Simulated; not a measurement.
# Stack of 1T-ZnBr2 under Hf2CO2 MXene, shifted by two thirds of the diagonal in a perpendicular field

Aim: how the stack of 1T-ZnBr2 under Hf2CO2 MXene, shifted by two thirds of the diagonal screens a field along its normal, and what the field does to its bands. A positive field points along +c.

Calculated with an electronic-structure code; plane-wave DFT, PBE-D3(BJ), built-in PAW, in the first sound run; inputs show where later runs differ.

## Step 1: Starting point

The cell holds 8 atoms: 2 Br, 1 Zn, 2 O, 2 Hf and 1 C. Its edges and angles: a = 3.302 Å, b = 3.302 Å, c = 52.630 Å, α = 90.0°, β = 90.0°, γ = 120.0°. Regions: layer 1: 1T-ZnBr2, 3 atoms (2 Br and 1 Zn); layer 2: Hf2CO2 MXene, 5 atoms (2 O, 2 Hf and 1 C). Vacuum lies along c.

## Step 2: Relaxation

The starting cell is a guess, so the in-plane lattice and the atoms are relaxed first, with the slab cut off from its images along the normal.

Input file input.yaml:

```yaml
crystal:
  lattice:
    - [3.301797, 0.0, 0.0]
    - [-1.6508985, 2.8594400801, 0.0]
    - [0.0, 0.0, 52.6295795647]
  atoms:
    - { symbol: Br, position: [0.6666666667, 0.3333333333, 0.3971150857] }
    - { symbol: Zn, position: [0.0, 0.0, 0.4239691172] }
    - { symbol: Br, position: [0.3333333333, 0.6666666667, 0.4508231486] }
    - { symbol: O, position: [0.0, 0.0, 0.5087753501] }
    - { symbol: Hf, position: [0.3333333333, 0.6666666667, 0.5311719118] }
    - { symbol: C, position: [0.6666666667, 0.3333333333, 0.5558301322] }
    - { symbol: Hf, position: [0.0, 0.0, 0.5804883526] }
    - { symbol: O, position: [0.3333333333, 0.6666666667, 0.6028849143] }
  periodic: [true, true, false]
kpoints:
  mp_grid: { grid: [12, 12, 1] }
hamiltonian:
  xc: pbe
  dispersion: d3bj
scf:
  occupations: { method: fermi_dirac, width: 0.05 }
  convergence: { dr2_threshold: 1.0e-09 }
relax:
  f_tol: 0.004
  max_steps: 90
  cell: {}
output:
  write_potential: true
  write_density: true
  volumetric_format: npy
```

On the command line:

```console
> dft run input.yaml --threads 4 --pin off --max-ram 12288MiB --backend cpu --events-out ev --progress --plain --runs-dir out
```

Numbers of over 12 decimals in the logs are rounded to 6 here.

The program printed:

```text
Warning: relax.cell: scf.convergence.dr2_threshold = 1e-9 eV is looser than the 1.84386439812e-10 eV advised for a relaxation that steers and ends on the stress (1e-10 eV for each atom of the cell: 8, times the square of relax.cell.stress_2d_tol = 0.05 N/m over 20.8 Å (the atoms' height at the walk's start and 5 Å past either face), 2.400e-2 GPa, over a crystal's default 0.05). What an SCF threshold leaves in a stress goes as its square root, and in the free energy as the threshold itself, and one threshold admits the most on a small cell: [figures from the program's tests cut] Set scf.convergence.dr2_threshold to 1.84386439812e-10 eV or tighter. [rest of the remark cut]
Engine: dft, aarch64-unknown-linux-gnu
Pseudopotentials: kind: paw
Pseudopotential: Br, paw, valence charge 7, recommended cutoff 420 eV (normal), Br.paw
Pseudopotential: Zn, paw, valence charge 12, recommended cutoff 420 eV (normal), Zn.paw
Pseudopotential: O, paw, valence charge 6, recommended cutoff 420 eV (normal), O.paw
Pseudopotential: Hf, paw, valence charge 26, recommended cutoff 420 eV (normal), Hf.paw
Pseudopotential: C, paw, valence charge 4, recommended cutoff 420 eV (normal), C.paw
Functional definition: PBE
  parameter kappa = 0.804
  parameter beta = 0.066725
  exchange = pbe_x(kappa = kappa, mu = beta*pi^2/3)
  correlation = pbe_c(beta = beta)
Crystal: 8 atoms, lattice volume = 496.891 Å³
Basis set: ecut = 420 eV, 9871 PW (Γ), exchange–correlation on 48×48×720 points (8 copies of the dense FFT grid, shifted against one another)
Bands: 57, of which v1, the nominal top of the filled ones, is band 47 counted from 1 (46 counted from 0)
Symmetry: 6 space group operations
Space group: P3m1 (ITA 156), of the structure as read, at distance tolerance 7.9e-5 Å
k-points: 19 of 144 (time reversal used)
Non-local potential: Br, projectors of the file, l = 0: 2, l = 1: 2, l = 2: 2
Non-local potential: Zn, projectors of the file, l = 0: 2, l = 1: 2, l = 2: 3, l = 3: 1
Non-local potential: O, projectors of the file, l = 0: 2, l = 1: 2, l = 2: 1
Non-local potential: Hf, projectors of the file, l = 0: 3, l = 1: 2, l = 2: 2, l = 3: 3
Non-local potential: C, projectors of the file, l = 0: 2, l = 1: 2, l = 2: 1
PAW form: soft (Blöchl's): semilocal exchange-correlation on the pseudo side does not see the compensation charge
PAW one-centre angular grid: Br, 110 points (default); XC on 64 Gauss nodes
PAW one-centre angular grid: Zn, 590 points (default); XC on 64 Gauss nodes
PAW one-centre angular grid: O, 110 points (default); XC on 64 Gauss nodes
PAW one-centre angular grid: Hf, 590 points (default); XC on 64 Gauss nodes
PAW one-centre angular grid: C, 110 points (default); XC on 64 Gauss nodes
Initial density: superposition of atomic densities (neutral atoms: chi_scale 0, normalization atom), corrected by the library's trained network
Initial wavefunctions: pseudopotential atomic-orbital guess
Functional: x = pbe(κ = 0.804, μ = 0.219515), c = pbe(β = 0.066725)
SCF iter   1: F=—  HF=-41722.125639 eV  |F-HF|=—  |Δ(HF+E_count)|=         —  Δρ=2.44e-3  dr2=2.93e-1  ethr=1.77e-3  ⟨swp⟩=14.9  Hψ=7573  notcnv=0  defer=28
preconditioner: auto → Resta (q_TF=auto, 2.067 Å⁻¹)  ε∞=2.0  [insulator: Δε(μ)=0.752 eV  Ē_g=15.765 eV  σ=0.050 eV  W_gap=1.00  n_scr=34 (ndim 8)  ℏωp=15.8 eV  f_vac=0.737  D(μ)=0.00/eV (n_scr^D=0)  ε∞_Penn≈2.0  vacuum switching on, ρ_ref=1.8e-2 e/Å³]
SCF iter   2: F=—  HF=-41722.349636 eV  |F-HF|=—  |Δ(HF+E_count)|=   2.24e-1  Δρ=8.39e-3  dr2=1.42e1  ethr=3.12e-4  ⟨swp⟩=6.2  Hψ=2491  notcnv=0  defer=33  recentre
preconditioner: auto → LDOS  [metal: Δε(μ)=0.113 eV  Ē_g=12.635 eV  σ=0.050 eV  W_gap=0.41  n_scr=34 (ndim 8)  ℏωp=14.7 eV  f_vac=0.737  D(μ)=2.92/eV (n_scr^D=16)  β→1.0]
SCF iter   3: F=—  HF=-41722.118652 eV  |F-HF|=—  |Δ(HF+E_count)|=   2.31e-1  Δρ=1.87e-3  dr2=2.27e-1  ethr=3.12e-4  ⟨swp⟩=5.3  Hψ=1986  notcnv=0  defer=60
SCF iter   4: F=—  HF=-41722.104477 eV  |F-HF|=—  |Δ(HF+E_count)|=   1.42e-2  Δρ=1.32e-3  dr2=1.47e-1  ethr=2.41e-4  ⟨swp⟩=2.3  Hψ=1515  notcnv=0  defer=60
SCF iter   5: F=—  HF=-41722.091269 eV  |F-HF|=—  |Δ(HF+E_count)|=   1.32e-2  Δρ=5.88e-4  dr2=4.40e-2  ethr=1.57e-4  ⟨swp⟩=3.1  Hψ=1470  notcnv=0  defer=60
SCF iter   6: F=—  HF=-41722.091322 eV  |F-HF|=—  |Δ(HF+E_count)|=   5.27e-5  Δρ=5.94e-4  dr2=5.99e-2  ethr=4.68e-5  ⟨swp⟩=3.8  Hψ=1945  notcnv=0  defer=45
SCF iter   7: F=—  HF=-41722.089618 eV  |F-HF|=—  |Δ(HF+E_count)|=   1.70e-3  Δρ=2.90e-4  dr2=1.15e-2  ethr=4.68e-5  ⟨swp⟩=1.1  Hψ=1044  notcnv=0  defer=45
SCF iter   8: F=—  HF=-41722.089328 eV  |F-HF|=—  |Δ(HF+E_count)|=   2.90e-4  Δρ=1.15e-4  dr2=1.24e-3  ethr=1.22e-5  ⟨swp⟩=2.6  Hψ=1464  notcnv=0  defer=45
SCF iter   9: F=—  HF=-41722.089304 eV  |F-HF|=—  |Δ(HF+E_count)|=   2.44e-5  Δρ=6.94e-5  dr2=4.82e-5  ethr=1.32e-6  ⟨swp⟩=2.3  Hψ=1394  notcnv=0  defer=45
SCF iter  10: F=—  HF=-41722.089298 eV  |F-HF|=—  |Δ(HF+E_count)|=   6.28e-6  Δρ=3.56e-5  dr2=1.03e-5  ethr=5.13e-8  ⟨swp⟩=3.1  Hψ=2334  notcnv=0  defer=45
SCF iter  11: F=—  HF=-41722.089297 eV  |F-HF|=—  |Δ(HF+E_count)|=   6.79e-7  Δρ=1.21e-5  dr2=3.91e-6  ethr=1.10e-8  ⟨swp⟩=3.1  Hψ=2082  notcnv=0  defer=45
SCF iter  12: F=—  HF=-41722.089128 eV  |F-HF|=—  |Δ(HF+E_count)|=   1.69e-4  Δρ=1.24e-5  dr2=1.74e-6  ethr=4.16e-9  ⟨swp⟩=2.8  Hψ=1938  notcnv=0  defer=45
SCF iter  13: F=—  HF=-41722.089128 eV  |F-HF|=—  |Δ(HF+E_count)|=   1.73e-7  Δρ=3.15e-6  dr2=1.99e-7  ethr=1.85e-9  ⟨swp⟩=2.7  Hψ=1855  notcnv=0  defer=45
SCF iter  14: F=—  HF=-41722.089128 eV  |F-HF|=—  |Δ(HF+E_count)|=   4.71e-9  Δρ=1.25e-6  dr2=1.57e-8  ethr=2.11e-10  ⟨swp⟩=3.1  Hψ=2107  notcnv=0  defer=45
SCF iter  15: F=-41722.089128 eV  HF=-41722.089128 eV  |F-HF|=7.99e-9  |Δ(HF+E_count)|=   2.62e-9  Δρ=2.58e-7  dr2=3.56e-10  ethr=1.06e-12  ⟨swp⟩=12.5  Hψ=12680  notcnv=0
SCF 1 converged in 15 iterations: F = -41722.089128 eV  dr2 = 3.56e-10
  greatest PAW one-centre occupation: 0.999 electrons in one spin orbital (limit 2), on the Hf atom at site 6 (counted from 0), in its partial waves of l = 0
relax step   1: F+E_penalty+E_count = -41722.08912807 eV  Δ(F+E_penalty+E_count) = +0.000e0 eV  max|allowed force component| = 4.431e0 eV/Å  Δτ_max = 0.0000 Å  P = +9.185 N/m  Ω = 496.891 Å³  fix = [c, alpha, beta]  reactions: c +0.000 N/m  (15 SCF iters, accepted)
Crystal: 8 atoms, lattice volume = 509.226 Å³
Basis set: ecut = 420 eV, 10099 PW (Γ), exchange–correlation on 48×48×720 points (8 copies of the dense FFT grid, shifted against one another)
Initial density: handed on by an earlier stage of this run
[...]
relax step  10: F+E_penalty+E_count = -41723.74046697 eV  Δ(F+E_penalty+E_count) = -9.516e-3 eV  max|allowed force component| = 2.527e-3 eV/Å  Δτ_max = 0.0000 Å  P = +0.151 N/m  Ω = 513.716 Å³  fix = [c, alpha, beta]  reactions: c +0.000 N/m  stress off target by 1.51e-1 N/m on what of the cell is left free  SCF on the basis re-selected at this cell (its energy is not comparable with the rows above)  (10 SCF iters)
relax step  11: F+E_penalty+E_count = -41723.74032960 eV  Δ(F+E_penalty+E_count) = +1.374e-4 eV  max|allowed force component| = 2.936e-3 eV/Å  Δτ_max = 0.0013 Å  P = -0.006 N/m  Ω = 514.087 Å³  energy of the carried Pulay correction = -1.699e-4 eV  fix = [c, alpha, beta]  reactions: c -0.000 N/m  (8 SCF iters, accepted)
iter 1 solved again at ethr=6.12e-7 eV; its pass at ethr=3.10e-3 eV (dr2=5.75e-4 eV) is discarded
SCF iter   1: F=—  HF=-41723.740211 eV  |F-HF|=—  |Δ(HF+E_count)|=         —  Δρ=1.80e-5  dr2=5.21e-8  ethr=6.12e-7  ⟨swp⟩=6.3  Hψ=13163  notcnv=0
eigensolver tolerance schedule: the retry pair's looser diagonalisation over-reported the residual by 11030.09 of it (diagonalisation noise at an unbounded share of the residual, at the tolerance the schedule requests for it); recorded, not acted on — ethr = c·dr2/N_el stays at c = 1.0e-1
preconditioner: auto → Resta (q_TF=auto, 2.055 Å⁻¹)  ε∞=2.3  [insulator: Δε(μ)=1.170 eV  Ē_g=12.670 eV  σ=0.050 eV  W_gap=1.00  n_scr=34 (ndim 8)  ℏωp=14.5 eV  f_vac=0.737  D(μ)=0.00/eV (n_scr^D=0)  ε∞_Penn≈2.3  vacuum switching on, ρ_ref=1.2e-2 e/Å³]
SCF iter   2: F=—  HF=-41723.740331 eV  |F-HF|=—  |Δ(HF+E_count)|=   1.20e-4  Δρ=9.17e-6  dr2=2.26e-8  ethr=5.55e-11  ⟨swp⟩=7.0  Hψ=5468  notcnv=0
SCF iter   3: F=—  HF=-41723.740417 eV  |F-HF|=—  |Δ(HF+E_count)|=   8.62e-5  Δρ=5.31e-6  dr2=5.25e-9  ethr=2.41e-11  ⟨swp⟩=3.5  Hψ=2393  notcnv=0
SCF iter   4: F=—  HF=-41723.740482 eV  |F-HF|=—  |Δ(HF+E_count)|=   6.58e-5  Δρ=1.56e-6  dr2=1.71e-9  ethr=5.58e-12  ⟨swp⟩=4.4  Hψ=2656  notcnv=0  defer=1
iter 5 met the thresholds in force, and the SCF goes on: an eigenvalue changes by 9.65 meV, over its tolerance of 1.22 meV (output.eigenvalues, Limitations)
SCF iter   5: F=-41723.740498 eV  HF=-41723.740497 eV  |F-HF|=1.19e-6  |Δ(HF+E_count)|=   1.41e-5  Δρ=3.50e-7  dr2=9.59e-10  ethr=1.06e-12  ⟨swp⟩=25.8  Hψ=11150  notcnv=0
iter 6 met the thresholds in force, and the SCF goes on: an eigenvalue changes by 1.19 meV, over its tolerance of 1.05 meV (output.eigenvalues, Limitations)
SCF iter   6: F=-41723.740498 eV  HF=-41723.740497 eV  |F-HF|=3.29e-7  |Δ(HF+E_count)|=   8.57e-7  Δρ=1.69e-7  dr2=9.91e-11  ethr=1.02e-12  ⟨swp⟩=11.4  Hψ=7826  notcnv=0
Mixer restart at iter 6: flushing history
SCF iter   7: F=-41723.740498 eV  HF=-41723.740498 eV  |F-HF|=1.01e-9  |Δ(HF+E_count)|=   3.29e-7  Δρ=2.90e-7  dr2=1.30e-9  ethr=1.00e-12  ⟨swp⟩=2.1  Hψ=1767  notcnv=0  κ⁻¹=1.0e0(r=1)
SCF iter   8: F=-41723.740498 eV  HF=-41723.740498 eV  |F-HF|=5.38e-10  |Δ(HF+E_count)|=  3.64e-10  Δρ=1.22e-7  dr2=4.98e-10  ethr=1.00e-12  ⟨swp⟩=12.4  Hψ=8958  notcnv=0
SCF 12 converged in 8 iterations: F = -41723.740498 eV  dr2 = 4.98e-10
relax step  12: F+E_penalty+E_count = -41723.74049771 eV  Δ(F+E_penalty+E_count) = -1.681e-4 eV  max|allowed force component| = 2.909e-3 eV/Å  Δτ_max = 0.0000 Å  P = -0.005 N/m  Ω = 514.087 Å³  fix = [c, alpha, beta]  reactions: c -0.000 N/m  stress off target by 5.05e-3 N/m on what of the cell is left free  SCF on the basis re-selected at this cell (its energy is not comparable with the rows above)  (8 SCF iters)
basis re-selected at this cell: Δ(F+E_penalty+E_count) = -1.681e-4 eV, ΔP = +0.001 N/m vs the last step (what re-selecting the basis moved, of the pressure what is left beyond the Pulay correction that the steps carried, after the strain that the cell walked since its last selection, with what the two solves' SCF thresholds leave and, on support functions, any second-order correction that the steps lacked; it is no m [...]
WARN: The output density's exchange-correlation potential varies sharply where the density is thin. Do not read a vacuum level from v_tot or v_xc, or from such a field of the output density. On a cell that repeats whose density bears no net charge and no dipole along the vacuum's axis use v_es (v_loc + v_h of the components); under efield.dipole_correction with no amplitude use v_es + v_field, which holds any externa [...]
SCF converged after 8 iterations
an eigenvalue changed by more than its tolerance at an iteration that met the thresholds in force, so the SCF went on 2 times, its first undamped step at iteration 6: the last check found none over its tolerance
Free energy (F): -41723.740498 eV
Harris-Foulkes:  -41723.740498 eV  (|F-HF|=5.38e-10)
Internal energy: -41723.740497 eV  (E = F + TS)
E sigma→0 (E₀):  -41723.740497 eV
Entropy (-TS):   -0.000000 eV (-0.000 meV/atom)
Fermi energy:    -4.550165 eV
--- Per-component energies (eV) ---
  E_band       = -1756.847556
  E_kinetic    = 1677.800970
  E_local      = -779438.536424  (includes V_loc(G=0)·N_el)
  E_nonlocal   = -1605.257980
  E_hartree    = 388150.456369
  E_xc         = -1461.028456
  E_vxc        = -1038.444618  (∫ρ·V_xc dr)
  E_paw        = -20593.349631  (= ΣΔE_a)
  E_vpaw       = 2346.677978  (= ΣTr[D̂ρ^β])
  E_aug_tail   = 0.004465  (compensation charges beyond the density's cutoff)
  E_ewald      = 371548.049562
  E_disp       = -1.879372  (pairwise vdW)
  E_smearing   = -0.000000  (= −TS)
  E_closure    = 0.000000  (closes the sum)
  Σ components = -41723.740498   (vs F -41723.740498, Δ=0.00e0)
--- Forces (eV/Å), atoms counted from 1 ---
  atom   1  Br     0.00000000    -0.00000000     0.00009273
  atom   2  Zn     0.00000000    -0.00000000    -0.00024216
  atom   3  Br    -0.00000000     0.00000000     0.00036170
  atom   4  O      0.00000000     0.00000000     0.00181590
  atom   5  Hf     0.00000000     0.00000000    -0.00291002
  atom   6  C      0.00000000     0.00000000     0.00004663
  atom   7  Hf     0.00000000    -0.00000000     0.00200329
  atom   8  O      0.00000000    -0.00000000    -0.00117835
  max |Σ_I F_I| component: 1.03e-5 eV/Å
--- 2D stress c σ (N/m, compression-positive) ---
       -0.005049       0.000000       0.000000
        0.000000      -0.005049      -0.000000
        0.000000      -0.000000      -0.000000
  P = ½ c Tr σ = -0.0050 N/m
--- Band table (eV; the first three rows and the last of 19) ---
  k-point 0: bands = [... 43 lower, -5.8766, -5.8766, -5.1128, -5.1128, -3.0016, -3.0016, -2.5538, -2.4274, ... 6 higher]
  k-point 1: bands = [... 43 lower, -6.1127, -5.9274, -5.6729, -5.3667, -2.9921, -2.6810, -2.4392, -2.1761, ... 6 higher]
  k-point 2: bands = [... 43 lower, -6.6539, -6.0730, -5.9069, -5.8185, -3.2797, -2.0925, -2.0604, -1.8166, ... 6 higher]
  k-point 18: bands = [... 43 lower, -7.6846, -7.3367, -7.2650, -7.2558, -2.6475, -2.4956, -1.8616, -1.8044, ... 6 higher]
  the weakly bound empty levels are not read free of the cell's end (no_gap_told)
--- Relaxed structure (10 steps of the walk, 10 accepted, 2 SCFs on fresh bases) ---
  F+E_penalty+E_count = -41723.74049771 eV   max|allowed force component| = 2.909e-3 eV/Å   (the final SCF, on the basis selected at the relaxed cell)
  cell:  # Å, volume = 514.0874 Å³
    - [3.358445, 0, 0]
    - [-1.679222, 2.908499, 0]
    - [0, 0, 52.6295795647]
  atoms:
    - { symbol: Br, position: [0.666667, 0.333333, 0.394246] }
    - { symbol: Zn, position: [-9.251858538489009e-17, 1.734723475977029e-17, 0.425361] }
    - { symbol: Br, position: [0.333333, 0.666667, 0.456339] }
    - { symbol: O, position: [-9.25185853848912e-17, 1.7347234759768077e-17, 0.512308] }
    - { symbol: Hf, position: [0.333333, 0.666667, 0.529104] }
    - { symbol: C, position: [0.666667, 0.333333, 0.554997] }
    - { symbol: Hf, position: [-9.25185853848912e-17, 1.7347234759768062e-17, 0.580889] }
    - { symbol: O, position: [0.333333, 0.666667, 0.597814] }
```

The job ended after 4.2 min (4 threads of Arm Neoverse V1, shared host; peak memory 1.3 GiB).

The steps of the relaxation:

```
step  energy less that of the first step (eV)  largest force component (eV/Å)  volume (Å³)
   1                                   0.0000                          4.4308       496.89
   2                                  -1.3384                          2.8694       509.23
   3                                  -1.5240                          0.6708       526.02
   4                                  -1.6288                          0.3328       511.58
   5                                  -1.6388                          0.1550       512.88
   6                                  -1.6418                          0.0239       513.50
   7                                  -1.6418                          0.0102       513.71
   8                                  -1.6418                          0.0066       513.71
   9                                  -1.6418                          0.0011       513.72
 10*                                  -1.6513                          0.0025       513.72
  11                                  -1.6512                          0.0029       514.09
 12*                                  -1.6514                          0.0029       514.09
```

Relaxation steps marked * repeat the geometry before them on a plane-wave basis chosen anew for their cell, so energy and pressure can jump there.

The run keeps the 6 symmetry operations that it works with, so distortions that break them were not tested.

```
cell as run  before  after  change
      a (Å)   3.302  3.358  +1.7 %
      b (Å)   3.302  3.358  +1.7 %
```

The atoms that moved most (Å, along periodic axes as changes of fractional coordinates times the final cell, across vacuum about the mean position):

```
atom     dx     dy      dz  length
 Br3  0.000  0.000   0.290   0.290
  O8  0.000  0.000  -0.267   0.267
  O4  0.000  0.000   0.186   0.186
 Br1  0.000  0.000  -0.151   0.151
 Hf5  0.000  0.000  -0.109   0.109
 Zn2  0.000  0.000   0.073   0.073
  C6  0.000  0.000  -0.044   0.044
 Hf7  0.000  0.000   0.021   0.021
```

The lattice constant a goes from 3.302 to 3.358 Å.

[end of part 1 of 4]

[Logs are printed without paths, hosts, clocks, repeated set-up lines and the standing remarks that a program may print on its own settings, such as how far it seeks lower states.]

[Hosts, paths, dates, database ids (printed as entryN), source tags and the programs' standing remarks are cut or masked in the printed files.]

[Maps of the electrostatic potential energy from the program leave out the sawtooth potential of an applied field or a dipole correction, so their vacuum need not be flat; planar profiles and work functions include it.]
